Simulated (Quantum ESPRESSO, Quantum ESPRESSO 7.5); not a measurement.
**1T-ZrS2, 2 layers, AA stacking: a series in biaxial strain**

What law, if any, do the results for 1T-ZrS2, 2 layers, AA stacking follow against biaxial strain?

Method: plane-wave DFT, PBE, GBRV ultrasoft pseudopotentials (geometry by pw.x at PBE-D3(BJ), GBRV ultrasoft), in Quantum ESPRESSO 7.5.

## (1) The starting structure

The cell holds 6 atoms: 4 S and 2 Zr. Its edges and angles: a = 3.680 Å, b = 3.680 Å, c = 24.502 Å, α = 90.0°, β = 90.0°, γ = 120.0°. It derives from ZrS2. Vacuum lies along c.

Set-up: Cell and atoms are first relaxed with a D3(BJ) correction; each strained cell is then held and the atoms relax in it. A periodic run with 15 Å of vacuum in the starting cell gives the vacuum levels, and bands follow along a path.

Members -2, -1, 0, 1 and 2 took the same steps and show in the table alone.

## (2) Relaxing cell and ions of the reference

What the set-up leaves free in this member is relaxed.

The input, ref.relax.in:

```
&control
  prefix = 'ref.relax'
  outdir = './out'
  pseudo_dir = './pseudo'
  nstep = 80
  forc_conv_thr = 0.0004
  calculation = 'vc-relax'
  etot_conv_thr = 1e-06
/
&system
  ibrav = 0
  nat = 6
  ntyp = 2
  ecutwfc = 50
  ecutrho = 250
  vdw_corr = 'grimme-d3'
  dftd3_version = 4
  occupations = 'smearing'
  smearing = 'fd'
  degauss = 0.004
/
&electrons
  conv_thr = 1e-09
  mixing_beta = 0.4
  electron_maxstep = 120
  mixing_mode = 'plain'
/
&ions
/
&cell
  cell_dofree = '2Dxy'
  press_conv_thr = 0.3
/
ATOMIC_SPECIES
  S   32.0600  s_pbe_v1.4.uspp.F.UPF
  Zr  91.2240  zr_pbe_v1.uspp.F.UPF
CELL_PARAMETERS angstrom
  3.68000000000000 0.00000000000000 0.00000000000000
  -1.84000000000000 3.18697348592673 0.00000000000000
  0.00000000000000 0.00000000000000 24.50160826033059
ATOMIC_POSITIONS crystal
  S   0.666666666700 0.333333333300 0.306102355417
  Zr  0.000000000000 0.000000000000 0.370400259797
  S   0.333333333300 0.666666666700 0.434698164178
  S   0.666666666700 0.333333333300 0.565301835822
  Zr  0.000000000000 0.000000000000 0.629599740203
  S   0.333333333300 0.666666666700 0.693897644583
K_POINTS automatic
  12 12 1 0 0 0
```

Launch:

```console
OMP_NUM_THREADS=1 mpirun -n 4 pw.x -nk 4 -in ref.relax.in > ref.relax.out
```

The program printed:

```text
Program PWSCF v.7.5 starts
[citation notice left out]

     Parallel version (MPI & OpenMP), running on       4 processor cores
     Number of MPI processes:                 4
     Threads/MPI process:                     1

     MPI processes distributed on     1 nodes
[...]
Current dimensions of program PWSCF are:
     Max number of different atomic species (ntypx) = 10
     Max number of k-points (npk) =  40000
     Max angular momentum in pseudopotentials (lmaxx) =  4
     Message from routine setup:
     using ibrav=0 with symmetry is DISCOURAGED, use correct ibrav instead

     K-points division:     npool     =       4
     Subspace diagonalization in iterative solution of the eigenvalue problem:
     a serial algorithm will be used

     G-vector sticks info
     --------------------
     sticks:   dense  smooth     PW     G-vecs:    dense   smooth      PW
     Sum         847     673    199               129671    92753   14891

     Using Slab Decomposition

     bravais-lattice index     =            0
     lattice parameter (alat)  =       6.9542  a.u.
     unit-cell volume          =    1939.1770 (a.u.)^3
     number of atoms/cell      =            6
     number of atomic types    =            2
     number of electrons       =        48.00
     number of Kohn-Sham states=           29
     kinetic-energy cutoff     =      50.0000  Ry
     charge density cutoff     =     250.0000  Ry
     scf convergence threshold =      1.0E-09
     mixing beta               =       0.4000
     number of iterations used =            8  plain     mixing
     energy convergence thresh.=      1.0E-06
     force convergence thresh. =      4.0E-04
     press convergence thresh. =      3.0E-01
     Exchange-correlation= SLA  PW   PBE  PBE
                           (   1   4   3   4   0   0   0)
     nstep                     =           80

     celldm(1)=   6.954192  celldm(2)=   0.000000  celldm(3)=   0.000000
     celldm(4)=   0.000000  celldm(5)=   0.000000  celldm(6)=   0.000000

     crystal axes: (cart. coord. in units of alat)
               a(1) = (   1.000000   0.000000   0.000000 )
               a(2) = (  -0.500000   0.866025   0.000000 )
               a(3) = (   0.000000   0.000000   6.658046 )

     reciprocal axes: (cart. coord. in units 2 pi/alat)
               b(1) = (  1.000000  0.577350 -0.000000 )
               b(2) = (  0.000000  1.154701  0.000000 )
               b(3) = (  0.000000 -0.000000  0.150194 )

     PseudoPot. # 1 for S  read from file:
     ./pseudo/s_pbe_v1.4.uspp.F.UPF
     Pseudo is Ultrasoft + core correction, Zval =  6.0
     Generated by new atomic code, or converted to UPF format
     Using radial grid of  907 points,  6 beta functions with:
                l(1) =   0
                l(2) =   0
                l(3) =   1
                l(4) =   1
                l(5) =   2
                l(6) =   2
     Q(r) pseudized with  8 coefficients,  rinner =    1.300   1.300   1.300
                                                       1.300   1.300

     PseudoPot. # 2 for Zr read from file:
     ./pseudo/zr_pbe_v1.uspp.F.UPF
     Pseudo is Ultrasoft + core correction, Zval = 12.0
     Generated by new atomic code, or converted to UPF format
     Using radial grid of  887 points,  6 beta functions with:
                l(1) =   0
                l(2) =   0
                l(3) =   1
                l(4) =   1
                l(5) =   2
                l(6) =   2
     Q(r) pseudized with  6 coefficients,  rinner =    1.200   1.200   1.200
                                                       1.200   1.200

     atomic species   valence    mass     pseudopotential
     S                 6.00    32.06000     S ( 1.00)
     Zr               12.00    91.22400     Zr( 1.00)

     12 Sym. Ops., with inversion, found

   Cartesian axes

     site n.     atom                  positions (alat units)
         1        S      tau(   1) = (   0.5000000   0.2886751   2.0380435  )
         2        Zr     tau(   2) = (   0.0000000   0.0000000   2.4661419  )
         3        S      tau(   3) = (  -0.0000000   0.5773503   2.8942403  )
         4        S      tau(   4) = (   0.5000000   0.2886751   3.7638055  )
         5        Zr     tau(   5) = (   0.0000000   0.0000000   4.1919039  )
         6        S      tau(   6) = (  -0.0000000   0.5773503   4.6200022  )

     --------------------------------------------
     DFT-D3 Dispersion Correction (3-body terms):
     --------------------------------------------
       Reference C6 values for interpolation:

         atom   Coordination number   C6
         S          0.000           268.01
         S          0.995           261.99
         S          1.990           251.62
         Zr         0.000          3645.44
         Zr         1.935          1137.36
         Zr         3.911           917.38

       Values used:

         atom   Coordination number  R0_AB[au]  C6      C8
         S          3.068            3.128    251.62  12327.26
         Zr         9.080            3.836    917.38 152111.45
         S          3.106            3.128    251.62  12327.26
         S          3.106            3.128    251.62  12327.26
         Zr         9.080            3.836    917.38 152111.45
         S          3.068            3.128    251.62  12327.26

         Molecular C6 ( Ry / a.u.^6 ) =     15314.16

     number of k points=    19  Fermi-Dirac smearing, width (Ry)=  0.0040
                       cart. coord. in units 2pi/alat
        k(    1) = (   0.0000000   0.0000000   0.0000000), wk =   0.0138889
        k(    2) = (   0.0000000   0.0962250   0.0000000), wk =   0.0833333
        k(    3) = (   0.0000000   0.1924501   0.0000000), wk =   0.0833333
        k(    4) = (   0.0000000   0.2886751   0.0000000), wk =   0.0833333
        k(    5) = (   0.0000000   0.3849002   0.0000000), wk =   0.0833333
        k(    6) = (   0.0000000   0.4811252   0.0000000), wk =   0.0833333
        k(    7) = (   0.0000000  -0.5773503   0.0000000), wk =   0.0416667
        k(    8) = (   0.0833333   0.1443376   0.0000000), wk =   0.0833333
        k(    9) = (   0.0833333   0.2405626   0.0000000), wk =   0.1666667
        k(   10) = (   0.0833333   0.3367877   0.0000000), wk =   0.1666667
[...]
k(   19) = (   0.3333333   0.5773503   0.0000000), wk =   0.0277778

     Dense  grid:   129671 G-vectors     FFT dimensions: (  36,  36, 240)

     Smooth grid:    92753 G-vectors     FFT dimensions: (  32,  32, 216)

     Estimated max dynamical RAM per process >     234.01 MB

[...]
per-process dynamical memory:   134.2 Mb

     Self-consistent Calculation

     iteration #  1     ecut=    50.00 Ry     beta= 0.40
     Davidson diagonalization with overlap
     ethr =  1.00E-06,  avg # of iterations =  8.3

     negative rho (up, down):  1.253E-01 0.000E+00

     total cpu time spent up to now is      118.2 secs

     total energy              =    -295.50194383 Ry
     estimated scf accuracy    <       0.00290359 Ry

[...]
iteration # 13     ecut=    50.00 Ry     beta= 0.40
[...]
negative rho (up, down):  1.254E-01 0.000E+00

[...]
End of self-consistent calculation

[...]
the Fermi energy is     0.5679 ev

!    total energy              =    -295.50306552 Ry
     estimated scf accuracy    <          1.6E-10 Ry
     smearing contrib. (-TS)   =      -0.00000188 Ry
     internal energy E=F+TS    =    -295.50306364 Ry

     The total energy is F=E-TS. E is the sum of the following terms:
     one-electron contribution =   -1586.53725006 Ry
     hartree contribution      =     797.61311083 Ry
     xc contribution           =     -69.25227673 Ry
     ewald contribution        =     562.79408989 Ry
     DFT-D3 Dispersion         =      -0.12073757 Ry

     convergence has been achieved in  13 iterations

     negative rho (up, down):  1.254E-01 0.000E+00

     Forces acting on atoms (cartesian axes, Ry/au):

     atom    1 type  1   force =     0.00000000    0.00000000    0.02477156
     atom    2 type  2   force =    -0.00000000   -0.00000000    0.00154009
     atom    3 type  1   force =     0.00000000   -0.00000000   -0.02190830
     atom    4 type  1   force =     0.00000000    0.00000000    0.02190830
     atom    5 type  2   force =     0.00000000   -0.00000000   -0.00154009
     atom    6 type  1   force =     0.00000000    0.00000000   -0.02477156

     Total force =     0.046818     Total SCF correction =     0.000043

     Computing stress (Cartesian axis) and pressure

     negative rho (up, down):  1.254E-01 0.000E+00
          total   stress  (Ry/bohr**3)                   (kbar)     P=      -15.65
  -0.00007495   0.00000000  -0.00000000          -11.03        0.00       -0.00
   0.00000000  -0.00007495  -0.00000000            0.00      -11.03       -0.00
   0.00000000   0.00000000  -0.00016932            0.00        0.00      -24.91

     Energy error            =      9.3E-03 Ry
     Gradient error          =      2.5E-02 Ry/Bohr
     Cell gradient error     =      1.1E+01 kbar

     number of scf cycles    =   3
     number of bfgs steps    =   2

     enthalpy           old  =    -295.4937357753 Ry
     enthalpy           new  =    -295.5030655200 Ry

     CASE: enthalpy          _new < enthalpy          _old

     new trust radius        =       0.0847685181 bohr
     new conv_thr            =       0.0000000006 Ry

     new unit-cell volume =   1872.86076 a.u.^3 (   277.52933 Ang^3 )
     density =      1.85894 g/cm^3

CELL_PARAMETERS (angstrom)
   3.616528009   0.000000000   0.000000000
  -1.808264005   3.132005130   0.000000000
   0.000000000   0.000000000  24.501608260

ATOMIC_POSITIONS (crystal)
S                0.6666666667        0.3333333333        0.3103427920
Zr               0.0000000000       -0.0000000000        0.3705827526
S                0.3333333333        0.6666666667        0.4307795492
S                0.6666666667        0.3333333333        0.5692204508
Zr              -0.0000000000        0.0000000000        0.6294172474
S                0.3333333333        0.6666666667        0.6896572080

[...]
NEW-OLD atomic charge density approx. for the potential
     New effective cutoffs (rho, wfc):  258.74   51.76

     Check: negative core charge=   -0.000001

     negative rho (up, down):  1.257E-01 0.000E+00

     total cpu time spent up to now is      165.8 secs

     per-process dynamical memory:   134.2 Mb

[...]
!    total energy              =    -295.50747494 Ry
[...]
Total force =     0.003716     Total SCF correction =     0.000080
[...]
number of bfgs steps    =   3
[...]
new trust radius        =       0.0101796905 bohr
[...]
!    total energy              =    -295.50759981 Ry
[...]
Total force =     0.005309     Total SCF correction =     0.000007
[...]
number of bfgs steps    =   4
[...]
new trust radius        =       0.0176010374 bohr
[...]
!    total energy              =    -295.50777661 Ry
[...]
Total force =     0.006997     Total SCF correction =     0.000003
[...]
number of bfgs steps    =   5
[...]
new trust radius        =       0.0193611412 bohr
[...]
!    total energy              =    -295.51038782 Ry
[...]
Total force =     0.018904     Total SCF correction =     0.000010
[...]
number of bfgs steps    =  16
[...]
new trust radius        =       0.1811845294 bohr
[...]
Self-consistent Calculation

     iteration #  1     ecut=    50.00 Ry     beta= 0.40
     Davidson diagonalization with overlap
     ethr =  1.00E-06,  avg # of iterations = 12.1

     negative rho (up, down):  1.252E-01 0.000E+00

     total cpu time spent up to now is      879.9 secs

     total energy              =    -295.50875277 Ry
     estimated scf accuracy    <       0.00760198 Ry

[...]
iteration # 12     ecut=    50.00 Ry     beta= 0.40
[...]
negative rho (up, down):  1.256E-01 0.000E+00

[...]
End of self-consistent calculation

          k = 0.0000 0.0000 0.0000 ( 11571 PWs)   bands (ev):

   -48.7164 -48.7164 -26.8000 -26.7995 -26.6340 -26.6340 -26.6340 -26.6340
   -12.5480 -12.3509 -11.3569 -11.0984  -4.1126  -3.4346  -2.6282  -2.6282
    -2.5986  -2.5986  -1.2222  -0.1999   0.0103   0.0103   0.1080   0.1080
     1.7606   1.7606   1.7867   1.7867   2.6649

          k = 0.0000 0.0973 0.0000 ( 11567 PWs)   bands (ev):

   -48.7150 -48.7150 -26.7957 -26.7952 -26.6540 -26.6539 -26.6383 -26.6383
   -12.4737 -12.2774 -11.3623 -11.1158  -4.0262  -3.3691  -2.8045  -2.7046
    -2.5871  -2.5511  -0.9776  -0.4935  -0.3652  -0.2052  -0.0924  -0.0906
     1.8275   1.8654   2.0148   2.0439   2.7494

          k = 0.0000 0.1947 0.0000 ( 11549 PWs)   bands (ev):

   -48.7110 -48.7110 -26.7840 -26.7835 -26.7078 -26.7077 -26.6498 -26.6498
   -12.2669 -12.0740 -11.3748 -11.1618  -3.8079  -3.2349  -3.0977  -2.7956
    -2.4873  -2.4346  -1.4228  -1.3187  -0.5860  -0.5709  -0.4579  -0.0466
     1.7727   1.8022   2.5246   2.5308   2.9898

          k = 0.0000 0.2920 0.0000 ( 11570 PWs)   bands (ev):

   -48.7057 -48.7057 -26.7830 -26.7829 -26.7651 -26.7647 -26.6655 -26.6655
   -11.9809 -11.7979 -11.3765 -11.2112  -3.6702  -3.2400  -3.0845  -2.7991
    -2.3973  -2.3217  -2.3211  -2.0486  -0.8735  -0.7340  -0.5550  -0.2048
     1.5746   1.6159   2.9602   3.0006   3.2754

          k = 0.0000 0.3893 0.0000 ( 11594 PWs)   bands (ev):

   -48.7003 -48.7003 -26.8526 -26.8525 -26.7504 -26.7501 -26.6811 -26.6811
   -11.7325 -11.5800 -11.3080 -11.1868  -3.8018  -3.5532  -3.2097  -2.8339
    -2.5473  -2.3849  -2.2864  -2.0097  -0.9859  -0.9785  -0.8315  -0.4850
     1.3660   1.4434   3.2703   3.3220   3.5434

          k = 0.0000 0.4866 0.0000 ( 11592 PWs)   bands (ev):

   -48.6964 -48.6964 -26.9039 -26.9038 -26.7385 -26.7382 -26.6925 -26.6925
   -11.6364 -11.5382 -11.1366 -11.0440  -4.1682  -4.0492  -3.1545  -2.7194
    -2.4272  -2.3158  -2.2387  -1.9938  -1.3431  -0.9819  -0.8094  -0.7350
     1.2269   1.3205   3.4797   3.5069   3.7794

[...]
k = 0.1686 0.3893 0.0000 ( 11572 PWs)   bands (e
[key lines of the parts left out:]
total energy              =    -295.51076456 Ry
the Fermi energy is     0.6149 ev
convergence has been achieved in  14 iterations
```

Run time: 20 min. Hardware: 4 MPI ranks of Arm Neoverse V1, shared host; peak memory 1.1 GiB.

Relaxation path (22 of 23):

```csv
step,energy less that of the first step (eV),largest force (eV/Å),volume (Å³)
1,0.0000,1.3660,287.36
2,-0.1765,1.0295,284.39
3,-0.3034,0.6369,281.36
4,-0.3634,0.0405,277.53
5,-0.3651,0.0879,278.18
6,-0.3675,0.1150,279.31
7,-0.3700,0.1080,280.56
8,-0.3720,0.0608,282.07
9,-0.3725,0.0448,282.26
10,-0.3731,0.0774,282.23
11,-0.3739,0.1029,282.14
13,-0.3774,0.1567,281.89
14,-0.3809,0.1868,281.73
15,-0.3862,0.2186,281.56
16,-0.3936,0.2516,281.36
17,-0.4031,0.2674,281.07
18,-0.4082,0.2118,280.87
19,-0.4122,0.1697,281.05
20,-0.4167,0.0325,281.51
21,-0.4169,0.0022,281.65
22,-0.4169,0.0007,281.67
23,-0.4169,0.0006,281.67
```

```csv
cell as run,before,after,change
a (Å),3.680,3.643,-1.0 %
b (Å),3.680,3.643,-1.0 %
```

The atoms that moved most (Å, along periodic axes as changes of fractional coordinates times the final cell, across vacuum about the mean position):

```csv
atom,dx,dy,dz,length
S6,0.000,0.000,-0.409,0.409
S1,0.000,0.000,0.409,0.409
Zr2,0.000,0.000,0.294,0.294
Zr5,0.000,0.000,-0.294,0.294
S3,0.000,0.000,0.176,0.176
S4,0.000,0.000,-0.176,0.176
```

Final coordinates:

```xyz
6
Lattice="3.6434 0.0000 0.0000 -1.8217 3.1553 0.0000 0.0000 0.0000 24.5016" Properties=species:S:1:pos:R:3
S     1.8217    1.0518    7.9093
Zr    0.0000    0.0000    9.3694
S     0.0000    2.1035   10.8266
S     1.8217    1.0518   13.6750
Zr    0.0000    0.0000   15.1322
S     0.0000    2.1035   16.5923
```

 The last row is no step: it is a fresh SCF in the final cell with a new plane-wave basis, +0 meV from the row before.

Numbers from this step:

```
free energy  : -4020.6374 eV
Fermi energy : 0.5923 eV
```

[end of part 1 of 7]

[Logs are printed without paths, hosts, clocks, repeated set-up lines and the standing remarks that a program may print on its own settings, such as how far it seeks lower states.]

[Hosts, paths, dates, database ids (printed as entryN), source tags and the programs' standing remarks are cut or masked in the printed files.]

[Maps of the electrostatic potential energy from the unnamed code leave out the sawtooth potential of an applied field or a dipole correction, so their vacuum need not be flat; planar profiles and work functions include it.]
